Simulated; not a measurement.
## What other settings do to the phonons of (AlN)2(GaN)2 [0001] superlattice, started as wurtzite

Aim: a phonon run on (AlN)2(GaN)2 [0001] superlattice, started as wurtzite at the usual settings, then tests of other inputs against it.

Calculated with an electronic-structure code; DFT LDA, scalar-relativistic, plane waves, PAW.

The structure was built from a prototype and need not be the compound's stable phase.

### 1. The starting structure

It takes space group P3m1 (No. 156, trigonal). The conventional cell has a = 3.120 Å, b = 3.120 Å, c = 10.097 Å, α = 90.00°, β = 90.00°, γ = 120.00°. Al has 4 N at 1.88 to 1.89 Å nearest. Nearest to Ga lie 4 N at 1.91 to 1.94 Å. Ga has 4 N at 1.91 to 1.94 Å nearest. Nearest to N lie 4 Al at 1.88 to 1.89 Å. Nearest to N lie 1 Al at 1.88 Å and 3 Ga at 1.91 Å. Farther neighbours and most contacts between anions are not listed.

As a file:

```xyz
8
Lattice="3.1197 0.0000 0.0000 -1.5599 2.7018 0.0000 0.0000 0.0000 10.0972" Properties=species:S:1:pos:R:3 pbc="T T T"
Al    0.0000    1.8012    0.0170
Al    1.5599    0.9006    2.4807
Ga    0.0000    1.8012    5.0142
Ga    1.5599    0.9006    7.5964
N     0.0000    1.8012    1.8995
N     1.5599    0.9006    4.3640
N     0.0000    1.8012    6.9525
N     1.5599    0.9006    9.5402
```

### 2. Linear response at the zone centre

The cell comes from relaxations at this level that are not shown. The zone centre is the only wavevector solved here; it holds the modes that light can see, as far as symmetry allows. The response to a homogeneous field gives the Born charges and the dielectric tensor, and its change with displacement the Raman tensors.

Input file input.yaml:

```yaml
crystal:
  lattice:
    - [3.1197346043, 0.0, 0.0]
    - [-1.5598673021, 2.7017694204, 0.0]
    - [0.0, 0.0, 10.0972121685]
  atoms:
    - { symbol: Al, position: [0.3333333333, 0.6666666667, 0.0016839804] }
    - { symbol: Al, position: [0.6666666667, 0.3333333333, 0.2456833048] }
    - { symbol: Ga, position: [0.3333333333, 0.6666666667, 0.4965970347] }
    - { symbol: Ga, position: [0.6666666667, 0.3333333333, 0.7523237246] }
    - { symbol: "N", position: [0.3333333333, 0.6666666667, 0.1881245005] }
    - { symbol: "N", position: [0.6666666667, 0.3333333333, 0.432194973] }
    - { symbol: "N", position: [0.3333333333, 0.6666666667, 0.6885611609] }
    - { symbol: "N", position: [0.6666666667, 0.3333333333, 0.9448313211] }
kpoints:
  mp_grid: { grid: [9, 9, 2] }
hamiltonian:
  xc: lda
scf:
  occupations: { method: fixed }
output:
  eigenvalues: true
phonons:
  method: dfpt
  dielectric: true
  rigid_motions: translations
  raman: true
```

Run with:

```sh
> dft run input.yaml --threads 4 --pin off --max-ram 14336MiB --backend cpu --events-out ev --progress --plain --runs-dir out
```

Numbers of over 12 decimals in the logs are rounded to 6 here.

The log of the run:

```text
Engine: dft, aarch64-unknown-linux-gnu
Pseudopotentials: kind: paw
Pseudopotential: Al, paw, valence charge 3, recommended cutoff 420 eV (normal), Al.paw
Pseudopotential: Ga, paw, valence charge 13, recommended cutoff 420 eV (normal), Ga.paw
Pseudopotential: N, paw, valence charge 5, recommended cutoff 420 eV (normal), N.paw
Functional definition: SPW92
  exchange = slater_x
  correlation = pw_c
Crystal: 8 atoms, lattice volume = 85.107 Å³
Basis set: ecut = 420 eV, 1653 PW (Γ), exchange–correlation on 48×48×144 points (8 copies of the dense FFT grid, shifted against one another)
Bands: 34, of which v1, the nominal top of the filled ones, is band 26 counted from 1 (25 counted from 0)
Symmetry: 6 space group operations
k-points: 50 of 162 (irreducible under 2 space group operations, time reversal used)
Non-local potential: Al, projectors of the file, l = 0: 2, l = 1: 2, l = 2: 1
Non-local potential: Ga, projectors of the file, l = 0: 2, l = 1: 2, l = 2: 3, l = 3: 1
Non-local potential: N, projectors of the file, l = 0: 2, l = 1: 2, l = 2: 1
PAW form: soft (Blöchl's): semilocal exchange-correlation on the pseudo side does not see the compensation charge
PAW frozen core: Al, regenerated for the run's functional, and the local potential with it (the file was generated under x = pbe(κ = 0.804, μ = 0.219515), c = pbe(β = 0.066725))
PAW frozen core: Ga, regenerated for the run's functional, and the local potential with it (the file was generated under x = pbe(κ = 0.804, μ = 0.219515), c = pbe(β = 0.066725))
PAW frozen core: N, regenerated for the run's functional, and the local potential with it (the file was generated under x = pbe(κ = 0.804, μ = 0.219515), c = pbe(β = 0.066725))
PAW one-centre angular grid: Al, 110 points (default); XC on 64 Gauss nodes
PAW one-centre angular grid: Ga, 590 points (default); XC on 64 Gauss nodes
PAW one-centre angular grid: N, 110 points (default); XC on 64 Gauss nodes
Initial density: superposition of atomic densities (neutral atoms: chi_scale 0, normalization atom), corrected by the library's trained network
Initial wavefunctions: pseudopotential atomic-orbital guess
Functional: x = slater, c = lda
SCF iter   1: F=—  HF=-9943.893484 eV  |F-HF|=—  |Δ(HF+E_count)|=         —  Δρ=1.15e-2  dr2=1.25e-1  ethr=1.77e-3  ⟨swp⟩=4.6  Hψ=6172  notcnv=0  defer=276
preconditioner: auto → Resta (q_TF=auto, 2.513 Å⁻¹)  ε∞=4.4  [insulator: Δε(μ)=2.925 eV  Ē_g=15.737 eV  n_scr=26 (ndim 8)  ℏωp=29.0 eV  f_vac=0.000  ε∞_Penn≈4.4]
SCF iter   2: F=—  HF=-9943.858416 eV  |F-HF|=—  |Δ(HF+E_count)|=   3.51e-2  Δρ=3.47e-3  dr2=7.98e-3  ethr=2.41e-4  ⟨swp⟩=2.3  Hψ=2799  notcnv=0  defer=300
SCF iter   3: F=—  HF=-9943.856163 eV  |F-HF|=—  |Δ(HF+E_count)|=   2.25e-3  Δρ=1.54e-3  dr2=1.63e-3  ethr=1.53e-5  ⟨swp⟩=2.1  Hψ=1740  notcnv=0  defer=300
SCF iter   4: F=—  HF=-9943.855580 eV  |F-HF|=—  |Δ(HF+E_count)|=   5.84e-4  Δρ=2.12e-4  dr2=3.53e-5  ethr=3.14e-6  ⟨swp⟩=2.3  Hψ=2224  notcnv=0  defer=300
SCF iter   5: F=—  HF=-9943.855574 eV  |F-HF|=—  |Δ(HF+E_count)|=   5.18e-6  Δρ=1.31e-4  dr2=1.62e-5  ethr=6.79e-8  ⟨swp⟩=2.0  Hψ=2842  notcnv=0  defer=231
SCF iter   6: F=—  HF=-9943.855569 eV  |F-HF|=—  |Δ(HF+E_count)|=   5.34e-6  Δρ=2.09e-5  dr2=5.00e-7  ethr=3.12e-8  ⟨swp⟩=2.0  Hψ=2794  notcnv=0  defer=181
SCF iter   7: F=—  HF=-9943.855569 eV  |F-HF|=—  |Δ(HF+E_count)|=   4.03e-7  Δρ=1.46e-5  dr2=1.40e-7  ethr=9.61e-10  ⟨swp⟩=2.0  Hψ=2935  notcnv=0  defer=169
SCF iter   8: F=—  HF=-9943.855569 eV  |F-HF|=—  |Δ(HF+E_count)|=   8.37e-8  Δρ=2.80e-6  dr2=6.91e-9  ethr=2.69e-10  ⟨swp⟩=2.0  Hψ=2837  notcnv=0  defer=169
SCF iter   9: F=—  HF=-9943.855569 eV  |F-HF|=—  |Δ(HF+E_count)|=   1.08e-9  Δρ=1.17e-6  dr2=1.03e-9  ethr=1.33e-11  ⟨swp⟩=2.1  Hψ=2707  notcnv=0  defer=169
SCF iter  10: F=—  HF=-9943.855569 eV  |F-HF|=—  |Δ(HF+E_count)|=  4.00e-11  Δρ=6.60e-7  dr2=3.24e-10  ethr=1.99e-12  ⟨swp⟩=2.0  Hψ=2759  notcnv=0  defer=169
SCF iter  11: F=-9943.855569 eV  HF=-9943.855569 eV  |F-HF|=7.28e-12  |Δ(HF+E_count)|=  9.09e-11  Δρ=1.02e-7  dr2=1.06e-11  ethr=1.00e-12  ⟨swp⟩=10.8  Hψ=11026  notcnv=0
SCF 1 converged in 11 iterations: F = -9943.855569 eV  dr2 = 1.06e-11
  greatest PAW one-centre occupation: 0.996 electrons in one spin orbital (limit 2), on the Ga atom at site 2 (counted from 0), in its partial waves of l = 2
NSCF: frozen V_eff on 4 k-points
DFPT response loops at Γ: preconditioner auto → Resta (q_TF=auto, 2.513 Å⁻¹)  ε∞=4.5 (no band partly filled); β = 1.00, the filter's whole step (`scf.mixing.beta` (0.50) is not read by the response loops at its default; to damp them type it under 1.00, their step now; it binds the ground state too); Broyden in place of MSR1
── the response to a field inside a basis, on 12×12×4 k-points: an SCF that follows is theirs, and a resumed run solves both again ──
Bands: 27, of which v1, the nominal top of the filled ones, is band 26 counted from 1 (25 counted from 0)
k-points: 156
Initial density: handed on by an earlier stage of this run
Initial wavefunctions: pseudopotential atomic-orbital guess (no wavefunctions were taken with the density)
Eigensolver: Dense (156 Hₖ)
SCF iter   1: F=—  HF=-9943.796960 eV  |F-HF|=—  |Δ(HF+E_count)|=         —  Δρ=4.42e-4  dr2=4.79e-5  ethr=1.00e-1
preconditioner: auto → Resta (q_TF=auto, 2.513 Å⁻¹)  ε∞=5.6  [insulator: Δε(μ)=3.093 eV  Ē_g=13.520 eV  n_scr=26 (ndim 8)  ℏωp=29.0 eV  f_vac=0.000  ε∞_Penn≈5.6]
SCF iter   2: F=—  HF=-9943.796957 eV  |F-HF|=—  |Δ(HF+E_count)|=   2.48e-6  Δρ=2.37e-4  dr2=1.69e-5  ethr=9.21e-8
SCF iter   3: F=—  HF=-9943.796955 eV  |F-HF|=—  |Δ(HF+E_count)|=   2.06e-6  Δρ=4.68e-5  dr2=1.00e-6  ethr=3.25e-8
SCF iter   4: F=—  HF=-9943.796954 eV  |F-HF|=—  |Δ(HF+E_count)|=   9.07e-7  Δρ=9.29e-6  dr2=5.05e-8  ethr=1.93e-9
SCF iter   5: F=—  HF=-9943.796955 eV  |F-HF|=—  |Δ(HF+E_count)|=   1.47e-8  Δρ=4.64e-6  dr2=9.60e-9  ethr=9.72e-11
SCF iter   6: F=—  HF=-9943.796955 eV  |F-HF|=—  |Δ(HF+E_count)|=   1.69e-8  Δρ=1.10e-6  dr2=6.34e-10  ethr=1.85e-11
SCF iter   7: F=—  HF=-9943.796955 eV  |F-HF|=—  |Δ(HF+E_count)|=  3.64e-11  Δρ=4.38e-7  dr2=1.64e-10  ethr=1.22e-12
SCF iter   8: F=-9943.796955 eV  HF=-9943.796955 eV  |F-HF|=3.64e-12  |Δ(HF+E_count)|=  2.91e-11  Δρ=1.29e-7  dr2=1.36e-11  ethr=1.00e-12
SCF 1 converged in 8 iterations: F = -9943.796955 eV  dr2 = 1.36e-11
DFPT response loops at Γ: preconditioner auto → Resta (q_TF=auto, 2.513 Å⁻¹)  ε∞=4.4 (no band partly filled); β = 1.00, the filter's whole step (`scf.mixing.beta` (0.50) is not read by the response loops at its default; to damp them type it under 1.00, their step now; it binds the ground state too); Broyden in place of MSR1
[...]
k-point 2: bands = [... 22 lower, 7.8469, 7.9470, 8.4017, 8.5373, 12.3726, 14.0875, 14.5467, 15.0877, ... 4 higher]
  k-point 49: bands = [... 22 lower, 6.4136, 6.5422, 7.4043, 7.5566, 14.5303, 14.5933, 15.0066, 15.1804, ... 4 higher]
--- Phonons (Γ-DFPT): 16 representative perturbations + reference, on 50 of 162 k-points (Σ response iterations 56) ---
  k mesh reduced under 2 symmetry operations, with k and −k counted as one. Each operation leaves every solved perturbation unchanged. A smaller set is not considered because the run solves the response to a homogeneous field
  ASR residual: 4.212e-5 → 0.000e0 eV/Å²; symmetrization residual: 7.917e-6 eV/Å²
  ASR residual per site (eV/Å²): 2.00e-5 1.52e-5 1.15e-5 3.81e-5 3.65e-5 4.21e-5 2.17e-5 1.22e-5
  Γ frequencies (cm⁻¹): 0.00 0.00 0.00 119.09 119.09 138.13 138.13 207.89 207.89 262.76 296.24 465.14 577.73 578.68 578.68 586.76 586.76 642.47 642.47 652.51 652.51 709.54 781.27 784.91
  ε∞ (high-frequency dielectric tensor):
        4.976533    -0.000000     0.000000
       -0.000000     4.976533     0.000000
        0.000000     0.000000     5.141862
  ε⁰ (static dielectric tensor: ions relaxed, cell fixed):
        8.822700    -0.000000     0.000000
       -0.000000     8.822700     0.000000
        0.000000     0.000000    10.061178
  ε⁰ − ε∞ (ionic part):
        3.846167    -0.000000     0.000000
       -0.000000     3.846167    -0.000000
        0.000000    -0.000000     4.919316
  softest optical mode at Γ: 119.09 cm⁻¹; the repairs (sum rule, projections) moved no ω² at Γ by more than (2.12 cm⁻¹)²
  Born effective charges Z* (e; rows j = field, columns β = displacement):
    site 0:
         2.52609   -0.00000    0.00000
         0.00000    2.52609    0.00000
         0.00000    0.00000    2.71330
    site 1:
         2.51461    0.00000    0.00000
        -0.00000    2.51461    0.00000
         0.00000    0.00000    3.07566
    site 2:
         2.58473   -0.00000    0.00000
         0.00000    2.58473    0.00000
         0.00000    0.00000    2.64533
    site 3:
         2.58341   -0.00000    0.00000
        -0.00000    2.58341    0.00000
         0.00000    0.00000    2.37408
    site 4:
        -2.53822    0.00000   -0.00000
        -0.00000   -2.53822   -0.00000
        -0.00000   -0.00000   -2.92276
    site 5:
        -2.62930    0.00000   -0.00000
         0.00000   -2.62930   -0.00000
        -0.00000   -0.00000   -2.65395
    site 6:
        -2.56962    0.00000   -0.00000
         0.00000   -2.56962   -0.00000
        -0.00000   -0.00000   -2.48502
    site 7:
        -2.47170    0.00000   -0.00000
        -0.00000   -2.47170   -0.00000
        -0.00000   -0.00000   -2.74664
  Z* charge neutrality: 9.887e-3 e pre-enforcement
  solved inside a basis spanned on kpoints, on 12×12×4 k-points transformed towards the longest dipole: ε∞ is read to err by 2.1e-2, Z* by 1.7e-2 e (field_mesh: kpoints solves on kpoints); Z* is corrected for what the basis lacks
  Raman tensors (in the event stream and the table raman_tensors.tsv): an entry may err by 1.9e-1 Å², one of the second-order susceptibility by 7.6e-2 pm/V (basis, points and sum rule); their sum over the sites missed zero by 5.412e-4 Å² ahead of its enforcement
  optical modes at Γ without the LO–TO term, one row a degenerate level:
      ω (cm⁻¹)  modes    IR ((D/Å)²/amu)  static Raman (Å⁴/amu)  depolarisation
        119.09      2             0.0000                 0.3771           0.750
        138.13      2             0.0154                 1.1543           0.750
        207.89      2             0.0001                 0.4205           0.750
        262.76      1             0.1616                 3.2859           0.097
        296.24      1             0.3762                 1.6745           0.695
        465.14      1             0.5873                 4.1616           0.188
        577.73      1            58.4006                36.8817           0.746
        578.68      2            45.3305                14.3671           0.750
        586.76      2             5.6441                20.5184           0.750
        642.47      2             9.0022                23.4546           0.750
        652.51      2            56.4445                 7.9612           0.750
        709.54      1             0.1480                 1.3267           0.036
        781.27      1             4.5010                10.6357           0.141
        784.91      1             2.6578                 1.2005           0.313
  optical modes at Γ + LO–TO along q̂ = [1.0000, 0.0000, 0.0000]:
      ω (cm⁻¹)  modes    IR ((D/Å)²/amu)  static Raman (Å⁴/amu)  depolarisation
        119.09      1             0.0000                 0.1885           0.750
        119.09      1             0.0000                 0.1886           0.750
        138.13      1             0.0077                 0.5771           0.750
        138.21      1             0.0023                 0.5944           0.750
        207.89      1             0.0000                 0.2102           0.750
        207.89      1             0.0000                 0.2097           0.750
        262.76      1             0.1616                 3.2859           0.097
        296.24      1             0.3762                 1.6745           0.695
        465.14      1             0.5873                 4.1616           0.188
        577.73      1            58.4006                36.8817           0.746
        578.68      1            22.6652                 7.1836           0.750
        585.66      1             0.0193                12.0312           0.750
        586.76      1             2.8221                10.2592           0.750
        606.99      1             1.1003                 0.8403           0.750
        642.47      1             4.5011                11.7273           0.750
        643.92      1             0.0260                12.2803           0.750
        652.51      1            28.2222                 3.9806           0.750
        709.54      1             0.1480                 1.3267           0.036
        781.27      1             4.5010                10.6357           0.141
        784.91      1             2.6578                 1.2005           0.313
        827.52      1            57.0705                12.7511           0.750
  optical modes at Γ + LO–TO along q̂ = [0.0000, 1.0000, 0.0000]:
      ω (cm⁻¹)  modes    IR ((D/Å)²/amu)  static Raman (Å⁴/amu)  depolarisation
        119.09      1             0.0000                 0.1885           0.750
        119.09      1             0.0000                 0.1886           0.750
        138.13      1             0.0077                 0.5771           0.750
        138.21      1             0.0023                 0.5944           0.750
        207.89      1             0.0000                 0.2102           0.750
[...]
optical modes at Γ + LO–TO along q̂ = [0.0000, 0.0000, 1.0000]:
      ω (cm⁻¹)  modes    IR ((D/Å)²/amu)  static Raman (Å⁴/amu)  depolarisation
[...]
207.89      2             0.0001                 0.4205           0.750
        263.42      1             0.0315                 2.9124           0.061
        297.64      1             0.0767                 1.0996           0.664
        466.02      1             0.0474                 3.2173           0.097
        578.68      2            45.3305                14.3671           0.750
        586.76      2             5.6441                20.5184           0.750
        642.47      2             9.0022                23.4546           0.750
        652.51      2            56.4445                 7.9612           0.750
        708.26      1             0.8861                 2.8596           0.125
        731.50      1            15.0541                17.6282           0.568
        783.56      1             0.0444                 8.4684           0.219
        858.32      1            50.6924                21.9280           0.748
[key lines of the parts left out:]
SCF converged after 11 iterations
Free energy (F): -9943.855569 eV
Fermi energy:    8.672838 eV
```

Run time: 12 min. Hardware: 4 threads of Arm Neoverse V2, shared host; peak memory 3.1 GiB.

The column dr2 measures how far the density is from self-consistency, as an energy; F and HF (Harris–Foulkes) agree once it is small.

A gap read on the k-mesh alone can miss the band edges.

This step gave:

| Quantity | Value |
| --- | --- |
| gap on the k-mesh | 2.970 eV |
| volume per atom | 10.64 Å³ |
| sum-rule residual before enforcement | 4.21e-5 eV/Å² |
| miss of the charge sum rule | 0.009887 e |
| estimated error of the dielectric tensor | 0.02070 |
| estimated error of the Born charges | 0.01742 e |
| point group | 3m |
| highest optical mode at the zone centre (no LO-TO term) | 784.9 cm⁻¹ |
| lowest optical zone-centre mode | 119.1 cm⁻¹ |
| mean high-frequency dielectric constant | 5.032 |
| largest Born charge (third of the trace) | 2.702 e |
| mean static dielectric constant | 9.236 |
| top of the zone-centre spectrum with the field | 858.3 cm⁻¹ |

Without the LO-TO term. Patterns of degenerate modes are one choice out of their space. Modes at Γ, with each element's share of the kinetic energy:

| mode | frequency (cm⁻¹) | symmetry | Al % | Ga % | N % |
| --- | --- | --- | --- | --- | --- |
| 1 | 0.0 | acoustic | 22 | 56 | 22 |
| 2 | 0.0 | acoustic | 22 | 56 | 22 |
| 3 | 0.0 | acoustic | 22 | 56 | 22 |
| 4 | 119.1 | E | 5 | 80 | 15 |
| 5 | 119.1 | E | 5 | 80 | 15 |
| 6 | 138.1 | E | 45 | 29 | 26 |
| 7 | 138.1 | E | 45 | 29 | 26 |
| 8 | 207.9 | E | 65 | 7 | 29 |
| 9 | 207.9 | E | 65 | 7 | 29 |
| 10 | 262.8 | A1 | 8 | 81 | 11 |
| 11 | 296.2 | A1 | 43 | 33 | 24 |
| 12 | 465.1 | A1 | 68 | 17 | 16 |
| 13 | 577.7 | A1 | 16 | 8 | 76 |
| 14 | 578.7 | E | 0 | 15 | 85 |
| 15 | 578.7 | E | 0 | 15 | 85 |
| 16 | 586.8 | E | 0 | 13 | 87 |
| 17 | 586.8 | E | 0 | 13 | 87 |
| 18 | 642.5 | E | 31 | 0 | 69 |
| 19 | 642.5 | E | 31 | 0 | 69 |
| 20 | 652.5 | E | 33 | 0 | 67 |
| 21 | 652.5 | E | 33 | 0 | 67 |
| 22 | 709.5 | A1 | 1 | 0 | 99 |
| 23 | 781.3 | A1 | 19 | 3 | 77 |
| 24 | 784.9 | A1 | 23 | 3 | 75 |

Displacements in mode 4 (119.1 cm⁻¹), the largest set to 1:
```
Al1  0.02  0.18  0.00
Al2 -0.05 -0.49  0.00
Ga3 -0.08 -0.85  0.00
Ga4  0.09  1.00  0.00
N5  -0.04 -0.43  0.00
N6  -0.07 -0.79  0.00
N7   0.08  0.85  0.00
N8   0.02  0.24  0.00
```

Displacements in mode 11 (296.2 cm⁻¹), the largest set to 1:
```
Al1  0.00  0.00  0.79
Al2  0.00  0.00  0.82
Ga3  0.00  0.00 -0.41
Ga4  0.00  0.00 -0.45
N5   0.00  0.00  1.00
N6   0.00  0.00  0.34
N7   0.00  0.00 -0.41
N8   0.00  0.00  0.30
```

Before it was imposed, the acoustic sum rule was missed by 4.2e-5 eV/Å² and the charge sum rule by 0.0099 e. Small misses are needed for a sound result but don't prove that mesh and cutoff are converged. The lowest optical mode is real, 119 cm⁻¹.

The log warns of the k mesh: “the force constants stand on the 9×9×2 k-mesh, whose period is 11.22 times the interband length at k = (0.0000, 0.0000, 0.0000), direct gap 2.970 eV, under 14: take them and everything formed from them as unconverged”.

(Part 1 of 2 ends here.)

[Logs are printed without paths, hosts, clocks, repeated set-up lines and the standing remarks that a program may print on its own settings, such as how far it seeks lower states.]

[Hosts, paths, dates, database ids (printed as entryN), source tags and the programs' standing remarks are cut or masked in the printed files.]
